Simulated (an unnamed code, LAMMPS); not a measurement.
# Liquid K(F,Br) at 1400 K (108 atoms): cheaper and dearer calculations compared, part 3 of 4

One fixed geometry of liquid K(F,Br) at 1400 K (108 atoms) is solved on a ladder of settings. A setting counts as converged where the r.m.s. difference of forces stays under 1 % of the r.m.s. force.

unnamed code; Kohn-Sham DFT, PBE, PAW (set soft_2), plane waves.

The cell: 54 K, 38 F and 16 Br. The starting topology of bonds comes from the classical model. The ion parameters were fitted for water, not for melts. Only the Γ point is sampled, in a cell whose shortest periodic width is 16 Å.

So far. Step 7 (Cutoff 200 eV): Forces differ from the reference by 57 meV/Å r.m.s., 19 % of their size, far over a tolerance of 1 %; the energy by +4302 meV/atom, the pressure by +0.024 GPa and the gap by +0.14 eV. The setting is coarser than the default on purpose. Step 8 (Dispersion D3(BJ)+ATM): Forces differ from the reference by 4.9 meV/Å r.m.s., 1.6 % of their size; the pressure by -0.47 GPa.

### Step 9. Support functions low

The cell is solved in localised support functions.

This step: Kohn-Sham DFT, PBE, PAW (set soft_2), localised support functions (low) (unnamed code).

File input.yaml:

```yaml
crystal:
  lattice:
    - [15.7697, 0.0, 0.0]
    - [0.0, 15.7697, 0.0]
    - [0.0, 0.0, 15.7697]
  atoms:
    [... the 108 atom lines of step 3 ...]
kpoints:
  mp_grid: { grid: [1, 1, 1] }
hamiltonian:
  xc: pbe
scf:
  occupations: { method: fermi_dirac, width: 0.121 }
  eigensolver: { kind: { support_functions: { accuracy: low } } }
  mixing: { beta: 0.4 }
  max_iter: 150
output:
  forces: true
  stress: true
  populations: true
  dos:
    method: { smearing: { sigma: 0.1 } }
    de: 0.1
    projected: { site_lists: { Br: [Br], F: [F], K: [K] } }
  eigenvalues: true
```

Started as:

```bash
$ dft run input.yaml --threads 8 --pin off --max-ram 15872MiB --backend cpu --events-out ev --progress --plain --runs-dir out
```

Numbers of over 12 decimals in the logs are rounded to 6 here.

The program printed:

```text
Warning: scf.eigensolver.kind.support_functions: disabling space-group detection — the functions' gradient is summed over unrotated k-points, so no spatial operation reduces the k-mesh or symmetrises the density; time reversal is kept, so that k and −k are solved as one point where they differ and the mesh holds both, and exact exchange and, on two spinor components, a DFT+U term hold to it where the run has them: [...]
settings of this run that can trade accuracy for cost: scf.eigensolver.kind.support_functions; scf.eigensolver.kind.support_functions.accuracy: low [...]
[...]
Crystal: 108 atoms, lattice volume = 3921.663 Å³
Basis set: ecut = 420 eV, 76813 PW (Γ), exchange–correlation on 240×240×240 points (8 copies of the dense FFT grid, shifted against one another)
Bands: 528, of which v1, the nominal top of the filled ones, is band 432 counted from 1 (431 counted from 0)
Symmetry: 1 space group operations
k-points: 1
[...]
SCF iter   1: F=—  HF=-158600.408479 eV  |F-HF|=—  |Δ(HF+E_count)|=         —  Δρ=1.91e-1  dr2=2.77e3  ethr=1.00e-1
[...]
SCF iter  18: F=—  HF=-158418.492578 eV  |F-HF|=—  |Δ(HF+E_count)|=   4.74e-3  Δρ=1.46e-5  dr2=3.37e-5  ethr=8.12e-9  κ⁻¹=1.0e-5(r=7)
SCF iter  19: F=-158418.496734 eV  HF=-158418.496741 eV  |F-HF|=7.35e-6  |Δ(HF+E_count)|=   4.16e-3  Δρ=1.09e-5  dr2=1.34e-5  ethr=3.90e-9
SCF 1 converged in 19 iterations: F = -158418.571989 eV  dr2 = 1.34e-5
[...]
output.dos: on the support functions the solved levels are converged up to 4.541 eV from the Fermi level, so that the curves end at 3.954 eV, below the run's highest bands: a larger scf.n_extra_bands or scf.max_iter (beside forces or a stress its default or more) can extend them
SCF converged after 19 iterations
Stability not checked: this state was not tested for a lower state beside it, because the mixer in use, unlike msr1, does not test its closes by its own steps (another_mixer; see scf.mixing.algorithm and scf.lower_state_search)
Free energy (F): -158418.571989 eV
[...]
Internal energy: -158418.571572 eV  (E = F + TS)
E sigma→0 (E₀):  -158418.571781 eV
Entropy (-TS):   -0.000416 eV (-0.004 meV/atom)
Fermi energy:    1.705868 eV
[...]
Σ components = -158418.571989   (vs F -158418.571989, Δ=0.00e0)
--- Forces (eV/Å), atoms counted from 1 ---
  atom   1  K      0.60004804     0.12305263     0.09075255
  atom   2  K      0.53459047     0.27814480    -0.23081064
  atom   3  K     -0.36360166    -0.11802141    -0.08575808
  atom   4  K     -0.18268479    -0.29873448    -0.08166404
[...]
atom 108  Br    -0.22367657     0.39779267    -0.16299192
  max |Σ_I F_I| component: 2.93e-3 eV/Å
--- Stress (GPa, compression-positive) ---
       -1.507210       0.023821       0.015538
        0.023821      -1.267119       0.028951
        0.015538       0.028951      -1.364355
  P = ⅓ Tr σ = -1.3796 GPa (-13.796 kbar)
--- Band table (eV) ---
[...]
--- Löwdin populations: 108 sites ---
  site symbol       q [e]
     0      K      8.1817
     1      K      8.1626
     2      K      8.1814
[...]
107     Br      7.6950
  spilling = 0.004927 (of n_electrons = 864.000000)
[...]
```

The job ended after 3.2 min (8 threads of Intel Xeon Platinum 8259CL at 2.50GHz (Skylake/Cascade Lake), shared host; peak memory 7.9 GiB; 25 min of CPU time).

The program notes that the band table was not solved further than the SCF left it and it switched symmetry off.

Keys that differ from the reference: support_functions.accuracy = "low", scf.max_iter = 150 and scf.mixing.beta = 0.4.

Forces differ from the reference by 0.60 meV/Å r.m.s., 0.20 % of their size, well within a tolerance of 1 %; the energy by -2.7 meV/atom. It took 3.2 min and 19 cycles; the reference's time can't be set against it, since the two runs asked for unlike analyses.

### Step 10. A changed input

The input is spoilt on purpose; the run shows how that looks.

This step: Kohn-Sham DFT, PBE, PAW (set soft_2), plane waves (unnamed code).

input.yaml, the sections that differ from step 9:

```yaml
scf:
  occupations: { method: fermi_dirac, width: 2.0 }
  max_iter: 80
output:
  forces: true
# crystal, kpoints, hamiltonian: as in step 9
```

The program printed:

```text
[...]
Crystal: 108 atoms, lattice volume = 3921.663 Å³
Basis set: ecut = 420 eV, 76813 PW (Γ), exchange–correlation on 216×216×216 points (8 copies of the dense FFT grid, shifted against one another)
Bands: 2002, of which v1, the nominal top of the filled ones, is band 432 counted from 1 (431 counted from 0)
Symmetry: 1 space group operations
[...]
k-points: 1
[...]
SCF iter   1: F=—  HF=-158644.714061 eV  |F-HF|=—  |Δ(HF+E_count)|=         —  Δρ=6.26e-2  dr2=3.06e2  ethr=1.77e-3  ⟨swp⟩=9.0  Hψ=13906  notcnv=0
[...]
SCF iter   9: F=-158595.549571 eV  HF=-158595.549571 eV  |F-HF|=2.04e-7  |Δ(HF+E_count)|=   6.17e-7  Δρ=2.60e-6  dr2=2.81e-7  ethr=1.16e-10  ⟨swp⟩=3.0  Hψ=2930  notcnv=0
SCF 1 converged in 9 iterations: F = -158595.549571 eV  dr2 = 2.81e-7
[...]
SCF converged after 9 iterations
Free energy (F): -158595.549571 eV
[...]
Internal energy: -158109.735575 eV  (E = F + TS)
E sigma→0 (E₀):  -158352.642573 eV
Entropy (-TS):   -485.813995 eV (-4498.278 meV/atom)
Fermi energy:    1.101838 eV
[...]
--- Forces (eV/Å), atoms counted from 1 ---
  atom   1  K      0.03371494     0.00377040     0.14719597
  atom   2  K      0.19932783     0.13255731    -0.08799052
  atom   3  K     -0.27357341     0.05385795    -0.05479932
  atom   4  K     -0.42868108     0.32099707     0.05578178
  atom   5  K     -0.50557206     0.23941580     0.40165282
  atom   6  K     -0.19014823    -0.06778131    -0.00213023
  atom   7  K      0.16994597     0.16792525    -0.30401551
  atom   8  K      0.08977972    -0.01957502     0.61241262
  atom   9  K      0.23184110     0.05367185     0.37052104
  atom  10  K     -0.03506871    -0.27613863    -0.15106166
  atom  11  K      0.26084219     0.15076945    -0.09305336
  atom  12  K      0.00482338     0.00103044    -0.26296165
  atom  13  K      0.06910920     0.14318446    -0.16774783
  atom  14  K     -0.22900787    -0.23376410     0.15708525
[...]
atom 107  Br     0.03379663    -0.12602609    -0.15562746
  atom 108  Br    -0.19465364     0.62666300     0.04569900
  max |Σ_I F_I| component: 4.21e-4 eV/Å
```

Elapsed: 2.2 min, on 8 threads; peak memory 13 GiB.

The program notes that it cut back its work space to fit the memory limit.

The run converged on the changed input; its numbers don't describe the system as set up.

The fault in the input: a smearing of electronvolts (scf.occupations.width = 2.0). The fix is to set scf.occupations.width back to 0.121.

How far it lies from the reference, the plane-wave single point:

| Property | Result |
| --- | --- |
| r.m.s. difference of force components | 265.3 meV/Å |
| longest difference of force vectors | 916.9 meV/Å |
| force difference over r.m.s. force | 88.3 % |

### Step 11. Changed: basis.xc_grid = 2

Changed here: basis.xc_grid = 2.

input.yaml, the sections that differ from step 10:

```yaml
scf:
  occupations: { method: fermi_dirac, width: 0.121 }
output:
  forces: true
  stress: true
  populations: true
  dos:
    method: { smearing: { sigma: 0.1 } }
    de: 0.1
    projected: { site_lists: { Br: [Br], F: [F], K: [K] } }
  eigenvalues: true
basis:
  xc_grid: 2
# crystal, kpoints, hamiltonian: as in step 10
```

The program printed:

```text
[...]
Crystal: 108 atoms, lattice volume = 3921.663 Å³
Basis set: ecut = 420 eV, 76813 PW (Γ), exchange–correlation on 216×216×216 points (8 copies of the dense FFT grid, shifted against one another)
Bands: 547, of which v1, the nominal top of the filled ones, is band 432 counted from 1 (431 counted from 0)
Symmetry: 1 space group operations
[...]
k-points: 1
[...]
SCF iter   1: F=—  HF=-158418.309653 eV  |F-HF|=—  |Δ(HF+E_count)|=         —  Δρ=1.20e-3  dr2=1.63e-1  ethr=1.77e-3  ⟨swp⟩=9.0  Hψ=2556  notcnv=0  defer=28
[...]
SCF iter   9: F=—  HF=-158418.283229 eV  |F-HF|=—  |Δ(HF+E_count)|=   5.49e-7  Δρ=4.04e-6  dr2=4.31e-7  ethr=7.31e-11  ⟨swp⟩=2.0  Hψ=845  notcnv=0  defer=49
SCF iter  10: F=-158418.283229 eV  HF=-158418.283229 eV  |F-HF|=8.99e-9  |Δ(HF+E_count)|=   7.90e-8  Δρ=5.05e-7  dr2=1.22e-8  ethr=1.16e-11  ⟨swp⟩=16.0  Hψ=3119  notcnv=0
SCF 1 converged in 10 iterations: F = -158418.283229 eV  dr2 = 1.22e-8
[...]
SCF converged after 10 iterations
Free energy (F): -158418.283229 eV
[...]
Internal energy: -158418.282812 eV  (E = F + TS)
E sigma→0 (E₀):  -158418.283021 eV
Entropy (-TS):   -0.000417 eV (-0.004 meV/atom)
Fermi energy:    1.704706 eV
[...]
Σ components = -158418.283229   (vs F -158418.283229, Δ=0.00e0)
--- Forces (eV/Å), atoms counted from 1 ---
  atom   1  K      0.59998469     0.12306482     0.09024616
  atom   2  K      0.53489340     0.27835741    -0.23193561
  atom   3  K     -0.36399602    -0.11948230    -0.08498505
  atom   4  K     -0.18375413    -0.29717188    -0.08141278
[...]
atom 108  Br    -0.22374454     0.39811605    -0.16272956
  max |Σ_I F_I| component: 1.93e-5 eV/Å
--- Stress (GPa, compression-positive) ---
       -1.507635       0.023804       0.015538
        0.023804      -1.267717       0.028835
        0.015538       0.028835      -1.365161
  P = ⅓ Tr σ = -1.3802 GPa (-13.802 kbar)
--- Band table (eV) ---
[...]
--- Löwdin populations: 108 sites ---
  site symbol       q [e]
     0      K      8.1818
     1      K      8.1626
     2      K      8.1815
[...]
107     Br      7.6948
  spilling = 0.004903 (of n_electrons = 864.000000)
```

Run time: 36 s. Hardware: 8 threads; peak memory 5.4 GiB; 4.5 min of CPU time.

Forces differ from the reference by 0 meV/Å r.m.s., 1.0e-4 % of their size. The change had no effect here: energy, forces and cycles are those of the reference.

### Step 12. What each setting buys

Each row is set against the plane-wave reference (Kohn-Sham DFT, PBE, PAW (set soft_2), plane waves; r.m.s. force component 0.300 eV/Å). Energies are set beside the reference only for runs with its functional, potentials and electron count. The program adds a Pulay correction for the finite basis to its stress, so pressure follows the cutoff otherwise than in a code without one. Times are for 8 threads of Intel Xeon Platinum 8259CL at 2.50GHz (Skylake/Cascade Lake), shared host. The reference's time includes ELF and grids, which some other runs skip.

| run | Δ force, r.m.s. (meV/Å) | share of r.m.s. force (%) | Δ energy (meV/atom) | Δ pressure (GPa) | Δ gap (eV) | cycles | time | host memory (GiB) |
| --- | --- | --- | --- | --- | --- | --- | --- | --- |
| reference | - | - | - | - | - | 10 | 41 s | 5.4 |
| functional revPBE | 38.7 | 12.9 | - | 0.831 | 0.136 | 10 | 38 s | 5.4 |
| spin polarised § | 0.006 | 0.002 | 0 | 0 | 1.0e-4 | 16 | 70 s | 8.8 |
| functional BLYP | 20.2 | 6.72 | - | 0.394 | 0.103 | 10 | 37 s | 5.4 |
| cutoff 200 eV | 56.9 | 18.9 | 4302 | 0.0235 | 0.141 | 11 | 17 s | 2.2 |
| dispersion D3(BJ)+ATM | 4.91 | 1.64 | - | -0.472 | 0 | 10 | 37 s | 5.4 |
| support functions low | 0.597 | 0.199 | -2.67 | 6.0e-4 | -0.0023 | 19 | 3.2 min | 7.9 |
| basis.xc_grid = 2 | 0 | 1.0e-4 | 0 | 0 | 0 | 10 | 36 s | 5.4 |

§ No starting moments were typed, so this run doesn't test for magnetism.

### Step 13. The reference in detail

The comparisons rest on this run, so its electronic structure is set out here.

Length of the force by element:

| element | coordination | atoms | mean length of the force (eV/Å) | spread | least | most |
| --- | --- | --- | --- | --- | --- | --- |
| Br | all | 16 | 0.422 | 0.191 | 0.156 | 0.807 |
| F | all | 38 | 0.494 | 0.203 | 0.174 | 1.05 |
| K | all | 54 | 0.476 | 0.226 | 0.0519 | 1.12 |

Löwdin charges by element (they lack the spilled electrons, 0.039 e an atom on average):

| element | coordination | atoms | mean charge (e) | spread | least | most |
| --- | --- | --- | --- | --- | --- | --- |
| Br | all | 16 | -0.678 | 0.0121 | -0.700 | -0.656 |
| F | all | 38 | -0.792 | 0.0036 | -0.803 | -0.784 |
| K | all | 54 | 0.837 | 0.0266 | 0.772 | 0.880 |

States in the cell by windows of 1 eV, zero at the Fermi level; the larger projections on atomic orbitals stand beside the total:

| from (eV) | to (eV) | total | F p | Br p | K s | K p |
| --- | --- | --- | --- | --- | --- | --- |
| -14 | -13 | 160.0 | 0.5 | 0.2 | 0.6 | 149.3 |
| -13 | -12 | 33.2 | 0.2 | 0.0 | 0.1 | 32.3 |
| -12 | -5 | 0.0 | 0.0 | 0.0 | 0.0 | 0.0 |
| -5 | -4 | 7.9 | 7.5 | 0.1 | 0.2 | 0.1 |
| -4 | -3 | 129.2 | 102.3 | 21.8 | 2.8 | 0.6 |
| -3 | -2 | 153.7 | 95.1 | 53.8 | 2.3 | 0.6 |
| -2 | -1 | 33.2 | 16.0 | 16.3 | 0.5 | 0.1 |
| -1 | 1 | 0.0 | 0.0 | 0.0 | 0.0 | 0.0 |
| 1 | 2 | 6.0 | 0.1 | 0.2 | 4.9 | 0.0 |
| 2 | 3 | 23.1 | 0.5 | 0.7 | 17.6 | 0.2 |
| 3 | 4 | 41.5 | 0.8 | 0.8 | 23.6 | 0.2 |
| 4 | 5 | 84.2 | 0.9 | 0.6 | 23.4 | 0.1 |

The curve was stored every 0.100 eV, coarse against its broadening of 0.08 eV, so these counts are rough.

Between -26 and -14 eV lie 239 more states.

The stored curve holds about 756 of the 864 electrons; the rest, give or take the few that broadening carries across the Fermi level, lie in deeper levels below its range.

The levels nearest the highest filled one (over half full), pooled over k-points and spins:

| level less the highest filled one (eV) | occupation |
| --- | --- |
| -0.268 | 2 |
| -0.259 | 2 |
| -0.256 | 2 |
| -0.156 | 2 |
| -0.113 | 2 |
| 0 | 2 |
| 2.40 | 0 |
| 2.98 | 0 |
| 3.11 | 0 |
| 3.38 | 0 |
| 3.38 | 0 |
| 3.49 | 0 |

ELF in the ac plane at fractional y = 0.335, with atoms of K and F and Br within 0.2 Å of it. It is the smooth field of the valence electrons, not physical close to the nuclei.

Values, 13 rows by 16 columns, each cell a mean:
```
0.64 0.15 0.03 0.01 0.01 0.01 0.21 0.71 0.56 0.05 0.37 0.56 0.12 0.61 0.40 0.42
0.67 0.24 0.01 0.12 0.21 0.14 0.03 0.02 0.01 0.01 0.03 0.07 0.09 0.33 0.20 0.45
0.08 0.02 0.14 0.63 0.83 0.75 0.27 0.01 0.06 0.03 0.03 0.49 0.71 0.24 0.47 0.32
0.07 0.00 0.23 0.67 0.83 0.70 0.20 0.19 0.10 0.09 0.02 0.40 0.61 0.24 0.83 0.72
0.00 0.00 0.05 0.20 0.32 0.14 0.69 0.81 0.30 0.01 0.26 0.36 0.07 0.04 0.18 0.12
0.00 0.00 0.07 0.39 0.32 0.03 0.42 0.53 0.18 0.13 0.71 0.81 0.29 0.59 0.50 0.09
0.00 0.00 0.17 0.80 0.76 0.10 0.01 0.07 0.57 0.66 0.23 0.37 0.19 0.70 0.62 0.12
0.00 0.02 0.05 0.15 0.13 0.08 0.14 0.02 0.15 0.20 0.24 0.35 0.06 0.11 0.11 0.02
0.00 0.03 0.11 0.07 0.01 0.14 0.17 0.02 0.10 0.06 0.67 0.74 0.23 0.01 0.02 0.01
0.12 0.26 0.02 0.01 0.00 0.02 0.03 0.01 0.02 0.01 0.20 0.25 0.09 0.44 0.59 0.26
0.41 0.74 0.11 0.09 0.01 0.01 0.01 0.06 0.06 0.09 0.73 0.69 0.29 0.71 0.53 0.56
0.08 0.16 0.03 0.05 0.01 0.01 0.01 0.08 0.05 0.05 0.55 0.54 0.21 0.76 0.74 0.51
0.04 0.01 0.03 0.01 0.00 0.01 0.33 0.79 0.65 0.04 0.16 0.27 0.06 0.14 0.17 0.06
```
Columns run along a (15.8 Å), rows up along c (15.8 Å). Atoms in or near the plane, at fractional coordinates: K at (0.45, 0.63), K at (0.69, 0.57), K at (0.48, 0.00), F at (0.76, 0.77), F at (0.86, 0.52), F at (0.69, 0.35), Br at (0.88, 0.16).

[end of part 3 of 4]

[Logs are printed without paths, hosts, clocks, repeated set-up lines and the standing remarks that a program may print on its own settings, such as how far it seeks lower states.]

[Hosts, paths, dates, database ids (printed as entryN), source tags and the programs' standing remarks are cut or masked in the printed files.]
